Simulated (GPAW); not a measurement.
**FeNi (Cmmm): the Fe K absorption edge**

Aim: the near-edge shape at the Fe K edge of FeNi (Cmmm), and what the core hole does to it.

Program: GPAW 26.7.0. Level of theory: X-ray absorption from dipole matrix elements to empty bands, plane-wave PAW LDA. Results are calculated unless marked as measured.

## (1) Set-up

Symmetry: Cmmm, No. 65, orthorhombic system. The conventional cell has a = 2.874 Å, b = 3.963 Å, c = 3.949 Å, α = 90.00°, β = 90.00°, γ = 90.00°. Ni has 4 Fe at 2.44 Å and 4 Ni at 2.45 Å nearest. Fe has 4 Ni at 2.44 Å and 4 Fe at 2.45 Å nearest. Farther neighbours are not listed.

Structure file:

```cif
data_structure
_symmetry_space_group_name_H-M 'P 1'
_symmetry_Int_Tables_number 1
_cell_length_a 2.4476
_cell_length_b 2.4476
_cell_length_c 3.9493
_cell_angle_alpha 90.000
_cell_angle_beta 90.000
_cell_angle_gamma 108.094
_cell_volume 22.49
loop_
_atom_site_label
_atom_site_type_symbol
_atom_site_fract_x
_atom_site_fract_y
_atom_site_fract_z
_atom_site_occupancy
Ni1 Ni 0.50000 0.50000 0.50000 1
Fe2 Fe 0.00000 0.00000 0.00000 1
```

## (2) Ground state of the crystal

A plain self-consistent run shows whether there is a gap and which moments survive; both decide the set-up of the core-hole run.

Input file scf.py:

```python
import numpy as np
from ase import Atoms
from ase.parallel import parprint, paropen
from gpaw import GPAW, PW, FermiDirac, Mixer, MixerDif, setup_paths
from gpaw.test import gen
setup_paths.insert(0, '.')
gen('Fe', name='nch1s', xcname='LDA', corehole=(1, 0, 0), write_xml=True)
from gpaw.mpi import world
world.barrier()

atoms = Atoms('NiFe',
    cell=[[1.437016, -1.981312, 0],
     [1.437016, 1.981312, 0],
     [0, 0, 3.949288]],
    scaled_positions=[[0.5, 0.5, 0.5],
     [0, 0, 0]],
    magmoms=[2.0, 4.0],
    pbc=True)
atoms.calc = calc = GPAW(legacy_gpaw=True, mode=PW(430, force_complex_dtype=True), xc='LDA', setups={1: 'nch1s'},
    kpts={'size': (11, 11, 6), 'gamma': True}, occupations=FermiDirac(0.05),
    charge=0, mixer=MixerDif(0.05, 8, 50), maxiter=150,
    convergence={'density': 0.0001, 'eigenstates': 1e-6}, txt='scf.txt')
energy = atoms.get_potential_energy() + calc.get_reference_energy()
ef = calc.get_fermi_level()
out = dict(energy=energy, fermi=ef, forces=atoms.get_forces().tolist(), magmoms=atoms.get_magnetic_moments().tolist())
parprint(f'all-electron energy {energy:.4f} eV, Fermi level {ef:.4f} eV')
ev = np.array([[calc.get_eigenvalues(k, s) for k in range(len(calc.get_ibz_k_points()))] for s in range(calc.get_number_of_spins())])
out['homo'], out['lumo'], out['counts'] = ev[ev < ef].max(), ev[ev > ef].min(), sorted(set((ev < ef).sum((0, 2)).tolist()))
out['filled'] = (ev[:, 0] < ef).sum(1).tolist()
import json
with paropen('out.json', 'w') as f:
    json.dump(out, f)
```

Command:

```bash
> OMP_NUM_THREADS=1 mpirun -n 4 gpaw python scf.py
```

Numbers of over 12 decimals in the logs are rounded to 6 here.

What it wrote:

```text
Input parameters:
  convergence: {density: 0.0001,
                eigenstates: 1e-06}
  kpts: {gamma: True,
         size: (11, 11, 6)}
  maxiter: 150
  mixer: {backend: pulay,
          beta: 0.05,
          method: difference,
          nmaxold: 8,
          weight: 50}
  mode: {ecut: 430.0,
         force_complex_dtype: True,
         name: pw}
  occupations: {fixmagmom: False,
                name: fermi-dirac,
                width: 0.05}
  setups: {1: nch1s}

Initialize ...

[... PAW data sets ...]

Reference energy: -75858.535238  # eV

Spin-polarized calculation.
Initial magnetic moment: 6.000000

[... convergence settings ...]
Symmetries present (total): 8
  [... symmetry matrices ...]

726 k-points: 11 x 11 x 6 Monkhorst-Pack grid + [0.000000,0.000000,1/12]
144 k-points in the irreducible part of the Brillouin zone
       k-points in crystal coordinates                weights
   0:     0.00000000    0.00000000    0.00000000          1/726
   1:     0.00000000    0.00000000    0.16666667          2/726
   2:     0.00000000    0.00000000    0.33333333          2/726
   3:     0.00000000    0.00000000    0.50000000          1/726
   4:     0.09090909   -0.09090909    0.00000000          2/726
   5:     0.09090909   -0.09090909    0.16666667          4/726
   6:     0.09090909   -0.09090909    0.33333333          4/726
   7:     0.09090909   -0.09090909    0.50000000          2/726
   8:     0.09090909    0.00000000    0.00000000          4/726
   9:     0.09090909    0.00000000    0.16666667          8/726
          ...
 143:     0.45454545    0.45454545    0.50000000          2/726

Wave functions: Plane wave expansion
  Cutoff energy: 430.000 eV
  Number of coefficients (min, max): 438, 467
  Pulay-stress correction: 0.000000 eV/Ang^3 (de/decut=0.000000)
  Using FFTW library
  Wavefunction extrapolation:
    Improved wavefunction reuse through dual PAW basis

Occupation numbers: Fermi-Dirac:
  width: 0.0500  # eV

Eigensolver
   Davidson(niter=2)

Densities:
  Coarse grid: 12*12*20 grid
  Fine grid: 24*24*40 grid
  Total Charge: 0.000000

Density mixing:
  Method: difference
  Backend: pulay
  Linear mixing parameter: 0.05
  old densities: 8
  Width of damping distribution: 1.1
  Damping of long wavelength oscillations: 50

[... Hamiltonian set-up ...]
Number of atoms: 2
Number of atomic orbitals: 21
Number of bands in calculation: 21
Number of valence electrons: 24
Bands to converge: occupied

... initialized

Initializing position-dependent things.

Density initialized from atomic densities
Creating initial wave functions:
  21 bands from LCAO basis set

          Ni

       Fe

Atomic positions and initial magnetic moments

Positions:
   0 Ni     1.437016    0.000000    1.974644    ( 0.0000,  0.0000,  2.0000)
   1 Fe     0.000000    0.000000    0.000000    ( 0.0000,  0.0000,  4.0000)

Unit cell:
           periodic     x           y           z      points  spacing
  1. axis:    yes    1.437016   -1.981312    0.000000    12     0.1939
  2. axis:    yes    1.437016    1.981312    0.000000    12     0.1939
  3. axis:    yes    0.000000    0.000000    3.949288    20     0.1975

  Lengths:   2.447573   2.447573   3.949288
  Angles:   90.000000  90.000000 108.094368

Effective grid spacing dv^(1/3) = 0.1984

iter:   1   -17.686782                   +6.0072
iter:   2   -18.109088   -0.74  -1.76    +4.4352
iter:   3   -18.248226   -1.46  -1.78    +3.2328
iter:   4   -18.258510   -2.14  -1.85    +3.2461
iter:   5   -18.494755   -1.70  -1.90    +3.2498
iter:   6   -18.440742   -2.35  -1.87    +3.2493
iter:   7   -18.313235   -2.82  -2.14    +3.2143
iter:   8   -18.311263   -3.97  -2.43    +3.2376
iter:   9   -18.303025c  -3.95  -2.46    +3.2413
iter:  10   -18.299515c  -3.38  -2.73    +3.2265
iter:  11   -18.294988c  -4.76  -2.99    +3.2388
iter:  12   -18.299956c  -3.49  -3.41    +3.1650
iter:  13   -18.299570c  -4.25  -2.78    +3.1881
iter:  14   -18.299243c  -4.57  -3.53    +3.2034
iter:  15   -18.299790c  -5.20  -3.91    +3.1952
[...]
iter:  17   -18.299923c  -6.61c -3.27    +3.1891
[...]
iter:  23   -18.300737c  -5.19  -2.84    +3.1873
iter:  24   -18.299699c  -4.87  -3.04    +3.1873
iter:  25   -18.299535c  -5.32  -3.54    +3.1884
iter:  26   -18.299531c  -6.47c -4.45c   +3.1883

Converged after 26 iterations.

Dipole moment: (0.000000, 0.000000, -0.000000) |e|*Ang

Total magnetic moment: (0.000000, 0.000000, 3.188343)
Local magnetic moments:
   0 Ni ( 0.000000,  0.000000,  0.657780)
   1 Fe ( 0.000000,  0.000000,  2.519467)

Energy contributions relative to reference atoms: (reference = -75858.535238)

Kinetic:        +11.611834
Potential:       -8.652050
External:        +0.000000
XC:             -21.457566
Entropy (-ST):   -0.016494
Local:           +0.206499
SIC:             +0.000000
--------------------------
Free energy:    -18.307778
Extrapolated:   -18.299531

Spin contamination: 0.077143 electrons
Showing only first 2 kpts
                      Up                     Down
 Kpt  Band  Eigenvalues  Occupancy  Eigenvalues  Occupancy
  0    10      7.78961    1.00000      8.73130    0.98745
  0    11      7.85852    1.00000      9.32816    0.00051
  0    12      7.88514    1.00000     10.32326    0.00000
  0    13      8.84783    0.88442     10.45058    0.00000

  1    10      7.72118    1.00000      8.44909    0.99996
  1    11      7.75334    1.00000      8.94409    0.52742
  1    12      7.85840    1.00000     10.28556    0.00000
  1    13      8.12529    1.00000     10.43530    0.00000

Fermi level: 8.94958

No gap
No difference between direct/indirect transitions

Forces in eV/Ang:
  0 Ni    0.00000    0.00000    0.00000
  1 Fe   -0.00000    0.00000    0.00000
Scalar-relativistic atomic LDA calculation for Fe (Iron, Z=26)
Core hole in 1s state (1s occupation: 2.0)
600 radial gridpoints.
|------------------------------------------------|
|------------------------------------------------|
[... the atom generator's iteration count ...]

Energy contributions:
-------------------------
Kinetic:    +1284.264080
XC:           -53.235167
Potential:  -2501.009771
-------------------------
Total:      -1269.980858

state      eigenvalue         ekin         rmax
-----------------------------------------------
1s^2.0 :  -256.537163   333.052433        0.038
2s^2.0 :   -30.049693    60.753742        0.223
2p^6.0 :   -25.651450    59.336601        0.180
3s^2.0 :    -3.435663    13.232265        0.701
3p^6.0 :    -2.202535    11.546501        0.712
3d^6.0 :    -0.284898     7.086297        0.707
4s^2.0 :    -0.201423     1.185406        2.391
4p^0.0 :    -0.052601     0.544936        3.296
-----------------------------------------------
(units: Bohr and Hartree)

Generating PAW setup
Kinetic energy of the core from tauc = 1248.722333
Cutoffs:
rc(s)=2.200
rc(p)=2.000
rc(d)=2.000
rc(vbar)=1.800
rc(comp)=2.000
rc(nct)=2.200

Kinetic energy of the core states: 1239.375486
Charge: 0.0
Core electrons: 18.0
Valence electrons: 8.0
Pseudo-core charge: 0.898909
Shape function alpha=2.500
Pseudo-electron charge 4.996357
state    eigenvalue         norm
--------------------------------
4s(2) :    -0.201423     1.027602
*s    :     0.798577
4p(0) :    -0.052601     0.991270
*p    :     0.947399
3d(6) :    -0.284898     0.340374
*d    :     0.715102
--------------------------------

Diagonalizing with gridspacing h=0.050

state   all-electron     PAW
-------------------------------
4s:      -0.201423    -0.201507
4p:      -0.052601    -0.052622
3d:      -0.284898    -0.285412
*f:                    0.070434
-------------------------------
all-electron energy -75876.8348 eV, Fermi level 8.9496 eV
```

Elapsed: 16 s, on 4 MPI ranks of AMD EPYC 9R14 (Zen 4), shared host; peak memory 0.21 GiB.

The mesh shows no gap, so the system is treated as a metal and the core electron is put at the Fermi level (neutral cell).

Site moments (μB): 0.66, 2.52.

## (3) Spectrum without a core hole, Fe atom 2

This cheap baseline ignores the attraction of the hole: it shows the absorber's empty states as they are in the ground state. The data set with a hole of occupation 0 only carries the core orbital.

The absorber has 4 Ni at 2.44 Å, 4 Fe at 2.45 Å, 4 Ni at 2.80 Å and 2 Fe at 2.87 Å (cube and octahedron, as in bcc, site symmetry mmm).

Input file xas.py:

```python
import numpy as np
from ase import Atoms
from ase.parallel import parprint, paropen
from gpaw import GPAW, PW, FermiDirac, Mixer, MixerDif, setup_paths
from gpaw.test import gen
setup_paths.insert(0, '.')
gen('Fe', name='nch1s', xcname='LDA', corehole=(1, 0, 0), write_xml=True)
from gpaw.mpi import world
world.barrier()

atoms = Atoms('NiFe',
    cell=[[1.437016, -1.981312, 0],
     [1.437016, 1.981312, 0],
     [0, 0, 3.949288]],
    scaled_positions=[[0.5, 0.5, 0.5],
     [0, 0, 0]],
    magmoms=[2.0, 4.0],
    pbc=True)
atoms.calc = calc = GPAW(legacy_gpaw=True, mode=PW(430, force_complex_dtype=True), xc='LDA', setups={1: 'nch1s'},
    kpts={'size': (14, 14, 9), 'gamma': True}, occupations=FermiDirac(0.1),
    charge=0, mixer=MixerDif(0.05, 8, 50), maxiter=150,
    convergence={'density': 0.0001, 'eigenstates': 1e-6}, txt='scf.txt')
energy = atoms.get_potential_energy() + calc.get_reference_energy()
ef = calc.get_fermi_level()
out = dict(energy=energy, fermi=ef, forces=atoms.get_forces().tolist(), magmoms=atoms.get_magnetic_moments().tolist())
parprint(f'all-electron energy {energy:.4f} eV, Fermi level {ef:.4f} eV')
ev = np.array([[calc.get_eigenvalues(k, s) for k in range(len(calc.get_ibz_k_points()))] for s in range(calc.get_number_of_spins())])
out['homo'], out['lumo'], out['counts'] = ev[ev < ef].max(), ev[ev > ef].min(), sorted(set((ev < ef).sum((0, 2)).tolist()))
out['filled'] = (ev[:, 0] < ef).sum(1).tolist()

from ase.units import Ha
from gpaw.xas import dipole_matrix_elements
nb = int(calc.get_number_of_electrons() / 2) + 27
top = nb
nscf = calc.fixed_density(kpts={'size': (7, 7, 4), 'gamma': True},
    convergence={'eigenstates': 1.0}, txt='nscf.txt')
nscf.diagonalize_full_hamiltonian(nbands=nb)
cell = atoms.cell.array
ops = [cell.T @ U.T @ np.linalg.inv(cell.T) for U in nscf.wfs.kd.symmetry.op_scc]
E = np.arange(-25, 34, 0.1)
fwhm = np.interp(E, [4, 25], [1.25, 3.5])
Y, X, zero, highest = 0, 0, 1e9, 1e9
for spin in range(nscf.get_number_of_spins()):
    wfs = nscf.wfs
    mine = wfs.bd.get_slice()  # this rank's bands
    A = dipole_matrix_elements(wfs.setups[1])
    eps = np.zeros((wfs.kd.nibzkpts, nb))
    d = np.zeros((3, A.shape[1], wfs.kd.nibzkpts, nb), complex)
    for kpt in wfs.kpt_u:
        if kpt.s == spin and 1 in kpt.P_ani:
            eps[kpt.k, mine] = kpt.eps_n * Ha
            d[:, :, kpt.k, mine] = (kpt.weight * wfs.nspins / 2) ** 0.5 * np.inner(A, kpt.P_ani[1])
    world.sum(eps)
    world.sum(d)
    T = np.einsum('amkn,bmkn->abkn', d, d.conj()).real
    T = sum(np.einsum('ai,ijkn,bj->abkn', R, T, R) for R in ops) / len(ops)
    empty = eps > ef
    zero, highest = min(zero, eps[empty].min()), min(highest, eps[:, top - 1].min())
    lines = [(eps, T, empty)] if spin == 0 else lines + [(eps, T, empty)]
for eps, T, empty in lines:
    f = np.einsum('aakn->akn', T).reshape(3, -1)
    x = eps.ravel() - zero
    w = np.interp(x, E, fwhm) / 2.35482
    g = np.exp(-0.5 * ((E[:, None] - x) / w) ** 2) / (w * (2 * np.pi) ** 0.5)
    Y = Y + (f * empty.ravel()) @ g.T
    X = X + (f * ~empty.ravel()) @ g.T
out.update(E=E.round(2).tolist(), xas=Y.tolist(), xes=X.tolist(), zero=zero, valid=highest - zero, nk=len(eps), nb=nb)
for i in range(0, len(E), 10):
    parprint(f'{E[i]:7.2f}', *(f'{v:10.3e}' for v in Y[:, i]))
import json
with paropen('out.json', 'w') as f:
    json.dump(out, f)
```

Command:

```bash
> OMP_NUM_THREADS=1 mpirun -n 4 gpaw python xas.py
```

What it wrote:

```text
Input parameters:
  convergence: {density: 0.0001,
                eigenstates: 1e-06}
  kpts: {gamma: True,
         size: (14, 14, 9)}
  maxiter: 150
  mixer: {backend: pulay,
          beta: 0.05,
          method: difference,
          nmaxold: 8,
          weight: 50}
  mode: {ecut: 430.0,
         force_complex_dtype: True,
         name: pw}
  occupations: {fixmagmom: False,
                name: fermi-dirac,
[...]
4s:      -0.201423    -0.201507
4p:      -0.052601    -0.052622
3d:      -0.284898    -0.285412
*f:                    0.070434
-------------------------------
all-electron energy -75876.8295 eV, Fermi level 8.9592 eV
 -25.00 2.917e-254 2.860e-254 1.473e-254
 -24.00 1.700e-244 1.623e-244 8.620e-245
 -23.00 6.321e-235 5.880e-235 3.224e-235
 -22.00 1.499e-225 1.360e-225 7.704e-226
[...]
32.00  5.758e-07  5.393e-07  5.923e-07
  33.00  5.335e-07  4.530e-07  5.499e-07
[key lines of the parts left out:]
Converged after 29 iterations.
Dipole moment: (0.000000, -0.000000, 0.000000) |e|*Ang
Free energy:    -18.330729
Fermi level: 8.95922
```

It took 33 s on 4 MPI ranks; peak memory 0.27 GiB; 2.2 min of CPU time.

The Fe K spectrum, Fe atom 2, no core hole (energy from the lowest empty level; intensity scaled to a mean of 1 over the first 20 eV; polarised curves are means over the symmetry-equivalent atoms):

| E (eV) | isotropic | ε ∥ x | ε ∥ y | ε ∥ z |
| --- | --- | --- | --- | --- |
| -2.0 | 0.00 | 0.00 | 0.00 | 0.00 |
| -1.4 | 0.00 | 0.00 | 0.00 | 0.00 |
| -0.8 | 0.01 | 0.01 | 0.01 | 0.01 |
| -0.2 | 0.07 | 0.06 | 0.08 | 0.07 |
| 0.4 | 0.14 | 0.13 | 0.16 | 0.12 |
| 1.0 | 0.15 | 0.16 | 0.18 | 0.11 |
| 1.6 | 0.17 | 0.17 | 0.19 | 0.17 |
| 2.2 | 0.21 | 0.20 | 0.21 | 0.23 |
| 2.8 | 0.24 | 0.23 | 0.24 | 0.24 |
| 3.4 | 0.25 | 0.25 | 0.25 | 0.24 |
| 4.0 | 0.23 | 0.24 | 0.22 | 0.23 |
| 4.6 | 0.21 | 0.20 | 0.19 | 0.24 |
| 5.2 | 0.17 | 0.14 | 0.16 | 0.22 |
| 5.8 | 0.17 | 0.13 | 0.17 | 0.20 |
| 6.4 | 0.23 | 0.22 | 0.22 | 0.24 |
| 7.0 | 0.53 | 0.53 | 0.46 | 0.61 |
| 7.6 | 1.54 | 1.45 | 1.36 | 1.81 |
| 8.2 | 3.22 | 3.09 | 3.04 | 3.53 |
| 8.8 | 4.04 | 4.06 | 4.08 | 3.98 |
| 9.4 | 3.37 | 3.49 | 3.55 | 3.08 |
| 10.0 | 3.02 | 3.06 | 3.09 | 2.90 |
| 10.6 | 3.44 | 3.45 | 3.43 | 3.46 |
| 11.2 | 3.17 | 3.20 | 3.17 | 3.13 |
| 11.8 | 1.97 | 1.99 | 2.01 | 1.90 |
| 12.4 | 0.94 | 0.93 | 1.00 | 0.90 |
| 13.0 | 0.53 | 0.51 | 0.58 | 0.50 |
| 13.6 | 0.42 | 0.43 | 0.45 | 0.37 |
| 14.2 | 0.38 | 0.41 | 0.40 | 0.32 |
| 14.8 | 0.36 | 0.39 | 0.37 | 0.31 |
| 15.4 | 0.37 | 0.39 | 0.38 | 0.35 |
| 16.0 | 0.40 | 0.40 | 0.39 | 0.42 |
| 16.6 | 0.44 | 0.43 | 0.41 | 0.49 |
| 17.2 | 0.49 | 0.47 | 0.45 | 0.54 |
| 17.8 | 0.53 | 0.52 | 0.50 | 0.56 |
| 18.4 | 0.57 | 0.58 | 0.55 | 0.58 |
| 19.0 | 0.60 | 0.61 | 0.60 | 0.59 |
| 19.6 | 0.62 | 0.62 | 0.62 | 0.60 |
| 20.2 | 0.60 | 0.60 | 0.61 | 0.60 |
| 20.8 | 0.57 | 0.56 | 0.58 | 0.57 |
| 21.4 | 0.52 | 0.51 | 0.53 | 0.53 |
| 22.0 | 0.48 | 0.46 | 0.49 | 0.49 |
| 22.6 | 0.44 | 0.41 | 0.46 | 0.45 |
| 23.2 | 0.41 | 0.38 | 0.42 | 0.42 |
| 23.8 | 0.39 | 0.36 | 0.39 | 0.40 |
| 24.4 | 0.37 | 0.36 | 0.36 | 0.40 |
| 25.0 | 0.37 | 0.37 | 0.35 | 0.40 |
| 25.6 | 0.38 | 0.37 | 0.35 | 0.40 |
| 26.2 | 0.38 | 0.38 | 0.37 | 0.40 |
| 26.8 | 0.39 | 0.40 | 0.38 | 0.40 |
| 27.4 | 0.40 | 0.41 | 0.39 | 0.40 |
| 28.0 | 0.41 | 0.43 | 0.40 | 0.40 |
| 28.6 | 0.42 | 0.44 | 0.42 | 0.41 |
| 29.2 | 0.44 | 0.46 | 0.44 | 0.42 |
| 29.8 | 0.46 | 0.47 | 0.47 | 0.44 |
| 30.4 | 0.47 | 0.48 | 0.48 | 0.46 |
| 31.0 | 0.47 | 0.48 | 0.48 | 0.47 |
| 31.6 | 0.46 | 0.47 | 0.45 | 0.47 |

Main maxima below 30 eV (height): 3.3 eV (0.25), 8.8 eV (4.04), 10.8 eV (3.49) and 19.6 eV (0.62). A K edge sees empty p states. The first eV above the zero hold little dipole weight, as the lowest empty bands are of d character; the main edge, of 4p character, rises through 0.6 near 7 eV above the zero.

The same matrix elements for filled bands give the Fe K emission of Fe atom 2 (ground-state approximation; energy from the lowest empty level, largest value 1):

| E (eV) | emission |
| --- | --- |
| -24.00 | 0.00 |
| -23.25 | 0.00 |
| -22.50 | 0.00 |
| -21.75 | 0.00 |
| -21.00 | 0.00 |
| -20.25 | 0.00 |
| -19.50 | 0.00 |
| -18.75 | 0.00 |
| -18.00 | 0.00 |
| -17.25 | 0.00 |
| -16.50 | 0.00 |
| -15.75 | 0.00 |
| -15.00 | 0.00 |
| -14.25 | 0.00 |
| -13.50 | 0.00 |
| -12.75 | 0.00 |
| -12.00 | 0.00 |
| -11.25 | 0.00 |
| -10.50 | 0.00 |
| -9.75 | 0.00 |
| -9.00 | 0.01 |
| -8.25 | 0.03 |
| -7.50 | 0.07 |
| -6.75 | 0.15 |
| -6.00 | 0.24 |
| -5.25 | 0.36 |
| -4.50 | 0.54 |
| -3.75 | 0.73 |
| -3.00 | 0.97 |
| -2.25 | 0.93 |
| -1.50 | 0.70 |
| -0.75 | 0.50 |
| 0.00 | 0.26 |
| 0.75 | 0.05 |
| 1.50 | 0.00 |
| 2.25 | 0.00 |
| 3.00 | 0.00 |

Emission maxima: -2.8 eV (1.00).

## (4) Supercell without a hole, the energy reference

The photon energy needs a difference of total energies, so the cell and mesh of the coming hole run are first run without a hole.

Edit scf.py of step 2 so:

```diff
@@ -10,12 +10,26 @@
 
-atoms = Atoms('NiFe',
-    cell=[[1.437016, -1.981312, 0],
-     [1.437016, 1.981312, 0],
-     [0, 0, 3.949288]],
-    scaled_positions=[[0.5, 0.5, 0.5],
-     [0, 0, 0]],
-    magmoms=[2.0, 4.0],
+atoms = Atoms('Ni8Fe8',
+    cell=[[-1.437016, -5.943936, 0],
+     [-4.311048, -1.981312, -3.949288],
+     [4.311048, 1.981312, -3.949288]],
+    scaled_positions=[[0.125, 0.5625, 0.9375],
+     [0.125, 0.0625, 0.4375],
+     [0.375, 0.1875, 0.3125],
+     [0.625, 0.8125, 0.6875],
+     [0.625, 0.3125, 0.1875],
+     [0.875, 0.9375, 0.5625],
+     [0.375, 0.6875, 0.8125],
+     [0.875, 0.4375, 0.0625],
+     [0, 0, 0],
+     [0, 0.5, 0.5],
+     [0.25, 0.625, 0.375],
+     [0.5, 0.25, 0.75],
+     [0.5, 0.75, 0.25],
+     [0.75, 0.375, 0.625],
+     [0.25, 0.125, 0.875],
+     [0.75, 0.875, 0.125]],
+    magmoms=[2.0, 2.0, 2.0, 2.0, 2.0, 2.0, 2.0, 2.0, 4.0, 4.0, 4.0, 4.0, 4.0, 4.0, 4.0, 4.0],
     pbc=True)
-atoms.calc = calc = GPAW(legacy_gpaw=True, mode=PW(430, force_complex_dtype=True), xc='LDA', setups={1: 'nch1s'},
-    kpts={'size': (11, 11, 6), 'gamma': True}, occupations=FermiDirac(0.05),
+atoms.calc = calc = GPAW(legacy_gpaw=True, mode=PW(430, force_complex_dtype=True), xc='LDA', setups={8: 'nch1s'},
+    kpts={'size': (4, 3, 3), 'gamma': True}, occupations=FermiDirac(0.1),
     charge=0, mixer=MixerDif(0.05, 8, 50), maxiter=150,
```

Command:

```bash
> OMP_NUM_THREADS=1 mpirun -n 4 gpaw python scf.py
```

What it wrote:

```text
Input parameters:
  convergence: {density: 0.0001,
                eigenstates: 1e-06}
  kpts: {gamma: True,
         size: (4, 3, 3)}
  maxiter: 150
  mixer: {backend: pulay,
          beta: 0.05,
          method: difference,
          nmaxold: 8,
          weight: 50}
  mode: {ecut: 430.0,
         force_complex_dtype: True,
         name: pw}
  occupations: {fixmagmom: False,
                name: fermi-dirac,
[...]
*s    :     0.798577
4p(0) :    -0.052601     0.991270
*p    :     0.947399
3d(6) :    -0.284898     0.340374
*d    :     0.715102
--------------------------------

Diagonalizing with gridspacing h=0.050

state   all-electron     PAW
-------------------------------
4s:      -0.201423    -0.201507
4p:      -0.052601    -0.052622
3d:      -0.284898    -0.285412
*f:                    0.070434
-------------------------------
all-electron energy -607014.6078 eV, Fermi level 8.9601 eV
[key lines of the parts left out:]
Converged after 20 iterations.
Dipole moment: (-0.000000, -0.000000, 0.000000) |e|*Ang
Free energy:   -146.619940
Fermi level: 8.96013
```

Elapsed: 2 min, on 4 MPI ranks; peak memory 0.63 GiB.

Reference energy: -607014.608 eV with the cores included.

[end of part 1 of 3]

[Banner, clock and machine lines of the logs are left out without a mark of their own.]

[Logs are printed without paths, hosts, clocks, repeated set-up lines and the standing remarks that a program may print on its own settings, such as how far it seeks lower states.]

[Hosts, paths, dates, database ids (printed as entryN), source tags and the programs' standing remarks are cut or masked in the printed files.]

[Lists of maxima count a maximum above −3 eV only where it reaches 4 % of the highest in the window and stands out from its surroundings by 2 % of it (1.5 % where it reaches 55 %); shoulders and weaker maxima are passed over, and of the rest the first, up to two pre-edge ones and the few strongest are named.]
